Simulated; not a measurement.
# Amorphous As2Se3: valence band and core levels, part 4 of 6

Wanted: XPS lines and valence band of amorphous As2Se3, from a random start taken through short hot and cool dynamics.

DFT, PBEsol, plane-wave PAW, scalar-relativistic; PAW set soft_1.

So far. Step 4 (Dynamics at 880 K): Beyond half the shortest lattice vector, 4.7 Å, g(r) counts periodic images.

## 5. Dynamics at 300 K

A short run with the thermostat set to 300 K, starting from rest and too brief to equilibrate, lets it settle further; the cutoff and mesh are cut down, since only a plausible structure is wanted.

Input file input.yaml:

```yaml
crystal:
  lattice:
    - [9.4267787381, 0.0, 0.0]
    - [0.0, 9.4267787381, 0.0]
    - [0.0, 0.0, 9.4267787381]
  atoms:
    - { symbol: As, position: [0.5207681891, 0.4989820818, 0.2570233694] }
    - { symbol: As, position: [0.4222499687, 1.0737998269, 0.7806364621] }
    - { symbol: As, position: [0.5093564821, 0.4967081791, 0.6439674067] }
    - { symbol: As, position: [0.1414499734, 0.1028180329, 0.7855183207] }
    - { symbol: As, position: [0.9424041112, 0.3549326175, 0.2525337019] }
    - { symbol: As, position: [0.1271395942, 0.140181339, 0.5029902042] }
    - { symbol: As, position: [0.8898160273, 0.5413782889, -0.2006739456] }
    - { symbol: As, position: [0.9177886217, 0.5101245218, 0.528596324] }
    - { symbol: As, position: [1.1650284872, 0.3724450297, 0.815340016] }
    - { symbol: As, position: [0.6119829943, 0.2069403845, 1.0062868823] }
    - { symbol: As, position: [0.8580487, 1.1029211408, 1.1627344687] }
    - { symbol: As, position: [0.6148633401, 0.7761006746, 0.2936872323] }
    - { symbol: Se, position: [0.3990895579, 0.4352158244, 0.8631895727] }
    - { symbol: Se, position: [0.9016700226, 0.789900336, 0.447571261] }
    - { symbol: Se, position: [0.4352789084, 0.1096601106, 0.5260845078] }
    - { symbol: Se, position: [0.3961313636, 0.8117180936, 0.8336892753] }
    - { symbol: Se, position: [1.118611876, 0.7790859716, 0.082328965] }
    - { symbol: Se, position: [0.1620392077, 1.1186838889, 0.0946329402] }
    - { symbol: Se, position: [0.9775040856, 0.7816662877, 0.8711265556] }
    - { symbol: Se, position: [0.8373289429, 0.7817633627, 0.1329743134] }
    - { symbol: Se, position: [0.1622916612, 0.3940473289, 0.0884542124] }
    - { symbol: Se, position: [0.6815788486, 0.6868163825, 0.7442364179] }
    - { symbol: Se, position: [0.8557001688, 0.1081277468, 0.4800235739] }
    - { symbol: Se, position: [0.1482839987, 0.8438564641, 0.4175188157] }
    - { symbol: Se, position: [0.4197642277, 0.0803743209, 0.1392564363] }
    - { symbol: Se, position: [0.1819252214, 0.4338060646, 0.4682250993] }
    - { symbol: Se, position: [0.8585597173, 0.1339641789, -0.1395309371] }
    - { symbol: Se, position: [0.371726454, 0.7085870714, 0.5990607871] }
    - { symbol: Se, position: [0.4693834226, 0.7049069416, 0.108423194] }
    - { symbol: Se, position: [0.7284650355, 0.4475523164, 0.1440436069] }
kpoints:
  mp_grid: { grid: [1, 1, 1] }
scf:
  occupations: { method: fermi_dirac, width: 0.1 }
  n_extra_bands: 21
hamiltonian:
  xc: pbesol
  pseudopotentials: { kind: paw, paw: { folder: soft_1 }, xc_functional: pbe }
output:
  forces: true
basis:
  ecutwfc: 320
md:
  timestep: 2.5
  n_steps: 264
  ensemble: nvt_langevin
  temperature: 300
  seed: 0
```

On the command line:

```bash
dft run input.yaml --threads 8 --pin off --max-ram 23552MiB --backend cpu --events-out ev --progress --plain --runs-dir out
```

Numbers of over 12 decimals in the logs are rounded to 6 here.

What it wrote:

```text
[...]
Crystal: 30 atoms, lattice volume = 837.703 Å³
Basis set: ecut = 320 eV, 11019 PW (Γ), exchange–correlation on 120×120×120 points (8 copies of the dense FFT grid, shifted against one another)
Bands: 255, of which v1, the nominal top of the filled ones, is band 234 counted from 1 (233 counted from 0)
Symmetry: 1 space group operations
k-points: 1
[...]
SCF iter   1: F=—  HF=-155399.656540 eV  |F-HF|=—  |Δ(HF+E_count)|=         —  Δρ=3.73e-2  dr2=6.46e1  ethr=3.10e-3  ⟨swp⟩=5.0  Hψ=895  notcnv=0
[...]
SCF iter  13: F=-155389.822859 eV  HF=-155389.822859 eV  |F-HF|=5.62e-9  |Δ(HF+E_count)|=   3.99e-9  Δρ=5.85e-7  dr2=7.07e-9  ethr=6.41e-12  ⟨swp⟩=4.0  Hψ=892  notcnv=0
SCF 1 converged in 13 iterations: F = -155389.822859 eV  dr2 = 7.07e-9
[...]
md step     0: t =     0.00 fs  T =     0.0 K  F+E_penalty+E_count = -155389.82285895 eV  E_kin = 0.000000 eV  (13 SCF iters)
[...]
SCF iter   6: F=-155389.836025 eV  HF=-155389.836025 eV  |F-HF|=4.95e-9  |Δ(HF+E_count)|=   2.88e-9  Δρ=6.34e-7  dr2=6.49e-9  ethr=6.41e-12  ⟨swp⟩=4.0  Hψ=930  notcnv=0
SCF 2 converged in 6 iterations: F = -155389.836025 eV  dr2 = 6.49e-9
md step     1: t =     2.50 fs  T =    19.8 K  F+E_penalty+E_count = -155389.83602473 eV  E_kin = 0.076629 eV  (6 SCF iters)
[...]
SCF iter   7: F=-155389.871241 eV  HF=-155389.871241 eV  |F-HF|=2.68e-9  |Δ(HF+E_count)|=   3.61e-9  Δρ=5.25e-7  dr2=4.00e-9  ethr=6.41e-12  ⟨swp⟩=4.0  Hψ=806  notcnv=0
SCF 3 converged in 7 iterations: F = -155389.871241 eV  dr2 = 4.00e-9
md step     2: t =     5.00 fs  T =    45.7 K  F+E_penalty+E_count = -155389.87124099 eV  E_kin = 0.177326 eV  (7 SCF iters)
[... from here on, the SCF cycles and remarks between the steps are left out ...]
md step     3: t =     7.50 fs  T =    65.3 K  F+E_penalty+E_count = -155389.91901546 eV  E_kin = 0.253062 eV  (7 SCF iters)
md step     4: t =    10.00 fs  T =    92.2 K  F+E_penalty+E_count = -155389.98013541 eV  E_kin = 0.357557 eV  (7 SCF iters)
md step     5: t =    12.50 fs  T =   123.4 K  F+E_penalty+E_count = -155390.05863121 eV  E_kin = 0.478636 eV  (6 SCF iters)
md step     6: t =    15.00 fs  T =   164.2 K  F+E_penalty+E_count = -155390.14967488 eV  E_kin = 0.636553 eV  (6 SCF iters)
md step     7: t =    17.50 fs  T =   196.4 K  F+E_penalty+E_count = -155390.24743104 eV  E_kin = 0.761668 eV  (6 SCF iters)
md step     8: t =    20.00 fs  T =   223.6 K  F+E_penalty+E_count = -155390.34942988 eV  E_kin = 0.867183 eV  (5 SCF iters)
md step     9: t =    22.50 fs  T =   263.1 K  F+E_penalty+E_count = -155390.45468244 eV  E_kin = 1.020340 eV  (5 SCF iters)
md step    10: t =    25.00 fs  T =   319.6 K  F+E_penalty+E_count = -155390.56093179 eV  E_kin = 1.239198 eV  (8 SCF iters)
md step    11: t =    27.50 fs  T =   342.1 K  F+E_penalty+E_count = -155390.66325866 eV  E_kin = 1.326735 eV  (5 SCF iters)
md step    12: t =    30.00 fs  T =   368.5 K  F+E_penalty+E_count = -155390.75840336 eV  E_kin = 1.428894 eV  (5 SCF iters)
md step    13: t =    32.50 fs  T =   383.5 K  F+E_penalty+E_count = -155390.84462237 eV  E_kin = 1.487260 eV  (5 SCF iters)
md step    14: t =    35.00 fs  T =   380.3 K  F+E_penalty+E_count = -155390.92119093 eV  E_kin = 1.474816 eV  (6 SCF iters)
md step    15: t =    37.50 fs  T =   423.1 K  F+E_penalty+E_count = -155390.99004427 eV  E_kin = 1.640685 eV  (5 SCF iters)
md step    16: t =    40.00 fs  T =   410.8 K  F+E_penalty+E_count = -155391.04836549 eV  E_kin = 1.592950 eV  (5 SCF iters)
md step    17: t =    42.50 fs  T =   425.1 K  F+E_penalty+E_count = -155391.09456213 eV  E_kin = 1.648425 eV  (5 SCF iters)
md step    18: t =    45.00 fs  T =   399.2 K  F+E_penalty+E_count = -155391.13083735 eV  E_kin = 1.547825 eV  (5 SCF iters)
md step    19: t =    47.50 fs  T =   397.6 K  F+E_penalty+E_count = -155391.16045720 eV  E_kin = 1.541695 eV  (6 SCF iters)
md step    20: t =    50.00 fs  T =   379.1 K  F+E_penalty+E_count = -155391.18109451 eV  E_kin = 1.470009 eV  (8 SCF iters)
md step    21: t =    52.50 fs  T =   358.1 K  F+E_penalty+E_count = -155391.19210323 eV  E_kin = 1.388471 eV  (5 SCF iters)
md step    22: t =    55.00 fs  T =   346.6 K  F+E_penalty+E_count = -155391.19896536 eV  E_kin = 1.344212 eV  (6 SCF iters)
md step    23: t =    57.50 fs  T =   358.5 K  F+E_penalty+E_count = -155391.20260793 eV  E_kin = 1.390157 eV  (6 SCF iters)
md step    24: t =    60.00 fs  T =   318.1 K  F+E_penalty+E_count = -155391.20210853 eV  E_kin = 1.233423 eV  (5 SCF iters)
md step    25: t =    62.50 fs  T =   303.8 K  F+E_penalty+E_count = -155391.20016792 eV  E_kin = 1.178062 eV  (5 SCF iters)
md step    26: t =    65.00 fs  T =   297.4 K  F+E_penalty+E_count = -155391.19854443 eV  E_kin = 1.153417 eV  (5 SCF iters)
md step    27: t =    67.50 fs  T =   300.4 K  F+E_penalty+E_count = -155391.19486520 eV  E_kin = 1.164730 eV  (5 SCF iters)
md step    28: t =    70.00 fs  T =   294.5 K  F+E_penalty+E_count = -155391.19093083 eV  E_kin = 1.142152 eV  (6 SCF iters)
md step    29: t =    72.50 fs  T =   296.6 K  F+E_penalty+E_count = -155391.19005478 eV  E_kin = 1.150184 eV  (6 SCF iters)
md step    30: t =    75.00 fs  T =   286.3 K  F+E_penalty+E_count = -155391.19171029 eV  E_kin = 1.110269 eV  (8 SCF iters)
md step    31: t =    77.50 fs  T =   310.3 K  F+E_penalty+E_count = -155391.19548952 eV  E_kin = 1.203373 eV  (6 SCF iters)
md step    32: t =    80.00 fs  T =   314.5 K  F+E_penalty+E_count = -155391.20043974 eV  E_kin = 1.219626 eV  (5 SCF iters)
md step    33: t =    82.50 fs  T =   298.1 K  F+E_penalty+E_count = -155391.20690343 eV  E_kin = 1.155783 eV  (5 SCF iters)
md step    34: t =    85.00 fs  T =   300.4 K  F+E_penalty+E_count = -155391.21497626 eV  E_kin = 1.164924 eV  (6 SCF iters)
md step    35: t =    87.50 fs  T =   311.0 K  F+E_penalty+E_count = -155391.22122074 eV  E_kin = 1.205850 eV  (5 SCF iters)
md step    36: t =    90.00 fs  T =   315.4 K  F+E_penalty+E_count = -155391.22538724 eV  E_kin = 1.223240 eV  (5 SCF iters)
md step    37: t =    92.50 fs  T =   318.4 K  F+E_penalty+E_count = -155391.23270597 eV  E_kin = 1.234726 eV  (6 SCF iters)
md step    38: t =    95.00 fs  T =   315.5 K  F+E_penalty+E_count = -155391.24265021 eV  E_kin = 1.223288 eV  (6 SCF iters)
md step    39: t =    97.50 fs  T =   309.7 K  F+E_penalty+E_count = -155391.25433271 eV  E_kin = 1.200815 eV  (6 SCF iters)
[...]
md step    77: t =   192.50 fs  T =   381.0 K  F+E_penalty+E_count = -155391.40103757 eV  E_kin = 1.477456 eV  (6 SCF iters)
md step    78: t =   195.00 fs  T =   383.5 K  F+E_penalty+E_count = -155391.39308453 eV  E_kin = 1.487146 eV  (6 SCF iters)
md step    79: t =   197.50 fs  T =   387.1 K  F+E_penalty+E_count = -155391.38439061 eV  E_kin = 1.501281 eV  (6 SCF iters)
md step    80: t =   200.00 fs  T =   399.5 K  F+E_penalty+E_count = -155391.37888243 eV  E_kin = 1.549060 eV  (8 SCF iters)
md step    81: t =   202.50 fs  T =   394.2 K  F+E_penalty+E_count = -155391.37458740 eV  E_kin = 1.528728 eV  (6 SCF iters)
md step    82: t =   205.00 fs  T =   393.6 K  F+E_penalty+E_count = -155391.36924608 eV  E_kin = 1.526269 eV  (6 SCF iters)
md step    83: t =   207.50 fs  T =   392.3 K  F+E_penalty+E_count = -155391.36330113 eV  E_kin = 1.521334 eV  (6 SCF iters)
md step    84: t =   210.00 fs  T =   389.0 K  F+E_penalty+E_count = -155391.35997813 eV  E_kin = 1.508418 eV  (6 SCF iters)
md step    85: t =   212.50 fs  T =   374.6 K  F+E_penalty+E_count = -155391.36290265 eV  E_kin = 1.452737 eV  (6 SCF iters)
md step    86: t =   215.00 fs  T =   399.9 K  F+E_penalty+E_count = -155391.37083755 eV  E_kin = 1.550653 eV  (6 SCF iters)
md step    87: t =   217.50 fs  T =   405.3 K  F+E_penalty+E_count = -155391.38074251 eV  E_kin = 1.571480 eV  (6 SCF iters)
SCF iter   1: F=—  HF=-155391.392424 eV  |F-HF|=—  |Δ(HF+E_count)|=         —  Δρ=9.03e-5  dr2=9.11e-5  ethr=7.86e-8  ⟨swp⟩=4.0  Hψ=825  notcnv=0
[...]
SCF iter   7: F=-155391.392824 eV  HF=-155391.392824 eV  |F-HF|=8.73e-10  |Δ(HF+E_count)|=   3.00e-9  Δρ=5.76e-7  dr2=2.31e-9  ethr=6.41e-12  ⟨swp⟩=4.0  Hψ=841  notcnv=0
SCF 89 converged in 7 iterations: F = -155391.392824 eV  dr2 = 2.31e-9
md step    88: t =   220.00 fs  T =   432.4 K  F+E_penalty+E_count = -155391.39282393 eV  E_kin = 1.676882 eV  (7 SCF iters)
SCF iter   1: F=—  HF=-155391.408832 eV  |F-HF|=—  |Δ(HF+E_count)|=         —  Δρ=7.72e-5  dr2=6.65e-5  ethr=1.95e-7  ⟨swp⟩=3.0  Hψ=808  notcnv=0
[...]
SCF iter   3: F=—  HF=-155391.408813 eV  |F-HF|=—  |Δ(HF+E_count)|=   1.27e-5  Δρ=2.79e-5  dr2=3.99e-5  ethr=1.42e-8  ⟨swp⟩=2.0  Hψ=336
```

Wall time 7.5 min (8 threads of Arm Neoverse V1, shared host); peak memory 0.88 GiB.

The trajectory, sampled:

```csv
time (fs),T (K),potential (meV/atom)
0.0,0,0.0
45.0,399,-43.6
87.5,311,-46.6
132.5,354,-50.0
175.0,351,-54.5
220.0,432,-52.3
265.0,402,-62.7
307.5,276,-55.8
352.5,280,-62.3
395.0,376,-66.1
440.0,312,-62.8
485.0,373,-65.7
527.5,362,-63.4
572.5,337,-64.8
615.0,320,-68.5
660.0,313,-63.5
```

Mean square displacement at the end: As 0.29 Å², Se 0.31 Å².

Positions (Å) and forces (eV/Å) at 660.0 fs:

```xyz
30
Lattice="9.427 0.000 0.000 0.000 9.427 0.000 0.000 0.000 9.427" Properties=species:S:1:pos:R:3:forces:R:3 pbc="T T T"
As    4.566    4.891    1.954    0.212    0.336   -0.087
As    4.585   10.680    7.050   -0.761    0.071    1.339
As    5.212    4.853    5.645    0.211    0.670   -0.334
As    1.528    1.608    7.149   -0.079    0.044    0.587
As    8.591    3.986    2.111   -0.080    0.162   -0.127
As    1.656    1.590    4.541   -0.384    0.079   -0.611
As    8.618    4.977   -1.835   -0.274   -0.183   -0.260
As    8.497    4.890    5.011    0.306    0.071   -0.162
As   11.244    4.132    7.573   -0.560   -0.065   -0.266
As    6.242    1.647    9.603    0.034    0.329    0.320
As    8.588   10.791   11.337   -0.590    0.286   -0.091
As    5.926    6.940    3.066   -0.831   -0.279    0.099
Se    4.243    3.875    7.650    0.649   -0.040    0.732
Se    8.632    7.617    4.802    0.576   -0.032   -0.479
Se    4.574    1.559    4.774    0.309   -0.140   -1.146
Se    4.143    7.662    7.731    0.043    0.217   -0.195
Se   10.787    7.809    0.380   -0.224    0.229    0.034
Se    1.423   10.716    0.789    0.542    0.012   -0.027
Se    8.912    7.598    8.193    0.210   -0.282   -0.183
Se    8.074    7.304    2.080    0.123   -0.043   -0.221
Se    1.475    4.322    0.799    0.215   -0.124   -0.376
Se    6.460    6.400    7.222   -0.287   -0.286   -0.154
Se    8.226    1.513    4.480    0.371   -0.019    0.657
Se    1.496    8.122    3.962   -0.470   -0.281    0.740
Se    4.290    1.350    1.591    0.125    0.066   -0.286
Se    1.504    4.470    4.144   -0.085   -0.095    0.436
Se    8.355    1.650   -1.969    0.354    0.008   -0.109
Se    3.517    6.913    5.580    0.028   -0.210   -0.323
Se    4.069    7.328    1.494    0.717   -0.569    0.129
Se    6.682    4.147    0.393   -0.399    0.069    0.363
```

From the last frames. Pair distribution g(r) against r; read off at these points:

```
r (Å)  Se–Se  Se–As  As–As
 0.04      0      0      0
 0.19      0      0      0
 0.34      0      0      0
 0.49      0      0      0
 0.71      0      0      0
 0.86      0      0      0
 1.01      0      0      0
 1.16      0      0      0
 1.31      0      0      0
 1.46      0      0      0
 1.61      0      0      0
 1.76      0      0      0
 1.99      0      0      0
 2.14      0      0      0
 2.29      0  0.491      0
 2.44  0.808   2.60      0
 2.59      0   3.46   4.38
 2.74  0.549   2.68   2.68
 2.89   1.23  0.555  0.925
 2.96   2.50  0.938  0.527
 3.11      0   1.43   1.27
 3.26  0.709  0.193      0
 3.41   2.12   1.37   1.19
 3.49   2.37   1.35  0.127
 3.56   1.08   1.01      0
 3.71   1.89  0.485  0.896
 3.86   1.20   1.03   1.97
 4.01  0.724  0.895   1.34
 4.24   1.45   1.29  0.516
 4.31   1.62   1.49      0
 4.39  0.677  0.347      0
 4.54   1.10   1.02  0.225
 4.69   1.53   1.76  0.492
 4.84  0.821  0.967  0.725
 4.99  0.579  0.372   1.67
 5.14  0.650   1.93   1.17
 5.29  0.319   1.29  0.773
 5.51   1.17  0.406   1.07
 5.66   1.28  0.963   1.11
 5.81  0.589   1.02  0.731
 5.96  0.733   1.04  0.608
```

Beyond half the shortest lattice vector, 4.7 Å, g(r) counts periodic images.

Numbers from this step:

```yaml
free_energy: -155391.7285 eV
energy_at_zero_smearing: -155391.6186 eV
smearing_term_ts: 0.2197 eV
fermi_energy: 6.270 eV
gap_by_band_count: 0.3433 eV
```

## 6. Relaxation

The quenched cell is relaxed to a local minimum.

Input file input.yaml:

```yaml
crystal:
  lattice:
    - [9.4267787381, 0.0, 0.0]
    - [0.0, 9.4267787381, 0.0]
    - [0.0, 0.0, 9.4267787381]
  atoms:
    - { symbol: As, position: [0.4843548426, 0.5187990225, 0.2072329761] }
    - { symbol: As, position: [0.4863381227, 1.1329698502, 0.7478677347] }
    - { symbol: As, position: [0.5528463538, 0.5148500766, 0.5988474646] }
    - { symbol: As, position: [0.1620895825, 0.1706154365, 0.7583821216] }
    - { symbol: As, position: [0.9113273704, 0.4228123555, 0.2239770477] }
    - { symbol: As, position: [0.1756932243, 0.1686812551, 0.4816833332] }
    - { symbol: As, position: [0.9142525332, 0.5279415505, -0.1946613092] }
    - { symbol: As, position: [0.9013633847, 0.5187121651, 0.5315371399] }
    - { symbol: As, position: [1.192725624, 0.4383781859, 0.8033483531] }
    - { symbol: As, position: [0.6621575112, 0.1746925137, 1.0186913173] }
    - { symbol: As, position: [0.9110108284, 1.1447338025, 1.2026280922] }
    - { symbol: As, position: [0.628634606, 0.7362248103, 0.3252901899] }
    - { symbol: Se, position: [0.4501193825, 0.4110835466, 0.8114650162] }
    - { symbol: Se, position: [0.9156533242, 0.808063925, 0.5094477249] }
    - { symbol: Se, position: [0.4851843885, 0.1653335302, 0.5064070475] }
    - { symbol: Se, position: [0.4394415037, 0.8127668509, 0.8201549164] }
    - { symbol: Se, position: [1.1442789195, 0.8283894635, 0.0403270912] }
    - { symbol: Se, position: [0.1509050034, 1.1367573722, 0.0837361121] }
    - { symbol: Se, position: [0.9454340538, 0.8060278247, 0.8690868099] }
    - { symbol: Se, position: [0.8565376309, 0.7747973773, 0.2206533849] }
    - { symbol: Se, position: [0.1564342807, 0.4584752953, 0.084743145] }
    - { symbol: Se, position: [0.6853331122, 0.678912415, 0.7661025635] }
    - { symbol: Se, position: [0.8725946029, 0.1604842782, 0.4751908285] }
    - { symbol: Se, position: [0.1586677487, 0.8615588632, 0.4202843757] }
    - { symbol: Se, position: [0.4550511548, 0.1431641637, 0.1688244713] }
    - { symbol: Se, position: [0.1595749133, 0.4742273466, 0.4395605931] }
    - { symbol: Se, position: [0.8863044665, 0.1750441976, -0.2088244637] }
    - { symbol: Se, position: [0.3730414122, 0.7333488248, 0.5919477699] }
    - { symbol: Se, position: [0.4316152831, 0.7773157523, 0.1585165199] }
    - { symbol: Se, position: [0.708815512, 0.4399178627, 0.0416807267] }
kpoints:
  mp_grid: { grid: [2, 2, 2] }
scf:
  occupations: { method: fermi_dirac, width: 0.03 }
  n_extra_bands: 23
hamiltonian:
  xc: pbesol
  pseudopotentials: { kind: paw, paw: { folder: soft_1 }, xc_functional: pbe }
output:
  forces: true
relax:
  f_tol: 0.05
  max_steps: 60
```

What it wrote:

```text
[...]
Crystal: 30 atoms, lattice volume = 837.703 Å³
Basis set: ecut = 420 eV, 16375 PW (Γ), exchange–correlation on 128×128×128 points (8 copies of the dense FFT grid, shifted against one another)
Bands: 257, of which v1, the nominal top of the filled ones, is band 234 counted from 1 (233 counted from 0)
Symmetry: 1 space group operations
[...]
k-points: 8
[...]
- { symbol: Se, position: [1.104964, 0.842345, 0.040230] }
    - { symbol: Se, position: [0.089628, 1.091864, 0.056983] }
    - { symbol: Se, position: [1.047367, 0.797779, 0.796861] }
    - { symbol: Se, position: [0.823269, 0.783479, 0.232824] }
[...]
- { symbol: Se, position: [0.898295, 0.182094, -0.239837] }
    - { symbol: Se, position: [0.344296, 0.684662, 0.617058] }
    - { symbol: Se, position: [0.436477, 0.709373, 0.173052] }
    - { symbol: Se, position: [0.726086, 0.479640, 0.080008] }
[key lines of the parts left out:]
SCF converged after 8 iterations
Free energy (F): -155389.168033 eV
Fermi energy:    6.319183 eV
```

Elapsed: 5.6 min, on 8 threads; peak memory 7 GiB.

Step by step:

| step | energy less that of the first step (eV) | largest force component (eV/Å) |
| --- | --- | --- |
| 1 | 0.0000 | 1.3529 |
| 2 | -2.0265 | 0.7643 |
| 3 | -2.9614 | 0.4707 |
| 4 | -3.4587 | 0.4299 |
| 5 | -3.8348 | 0.2981 |
| 6 | -4.0474 | 0.1931 |
| 7 | -4.1586 | 0.2558 |
| 8 | -4.2008 | 0.2058 |
| 9 | -4.2396 | 0.1198 |
| 10 | -4.2628 | 0.0911 |
| 11 | -4.2859 | 0.1313 |
| 12 | -4.3034 | 0.1986 |
| 13 | -4.3158 | 0.1257 |
| 14 | -4.3250 | 0.0550 |
| 15 | -4.3305 | 0.0523 |
| 16 | -4.3378 | 0.0531 |
| 17 | -4.3434 | 0.0862 |
| 18 | -4.3511 | 0.0790 |
| 19 | -4.3579 | 0.0552 |
| 20 | -4.3612 | 0.0433 |

The atoms that moved most (Å):

```csv
atom,dx,dy,dz,length
Se19,0.961,-0.078,-0.681,1.180
Se15,-0.607,-0.845,-0.007,1.040
Se24,0.415,0.651,0.290,0.825
As2,-0.564,-0.558,0.126,0.803
As1,0.517,-0.179,0.551,0.777
Se18,-0.578,-0.423,-0.252,0.759
As8,0.515,0.440,-0.225,0.714
Se29,0.046,-0.640,0.137,0.657
```

This step gave:

- free energy: -155389.1680 eV
- energy at zero smearing: -155389.1664 eV
- smearing term TS: 0.003181 eV
- Fermi energy: 6.319 eV
- gap by band count: 0.1827 eV

The relaxation ends 145 meV an atom lower, with a largest force component of 0.043 eV/Å.

[end of part 4 of 6]

[Logs are printed without paths, hosts, clocks, repeated set-up lines and the standing remarks that a program may print on its own settings, such as how far it seeks lower states.]

[Hosts, paths, dates, database ids (printed as entryN), source tags and the programs' standing remarks are cut or masked in the printed files.]

[Maps of the electrostatic potential energy from the program leave out the sawtooth potential of an applied field or a dipole correction, so their vacuum need not be flat; work functions include it.]
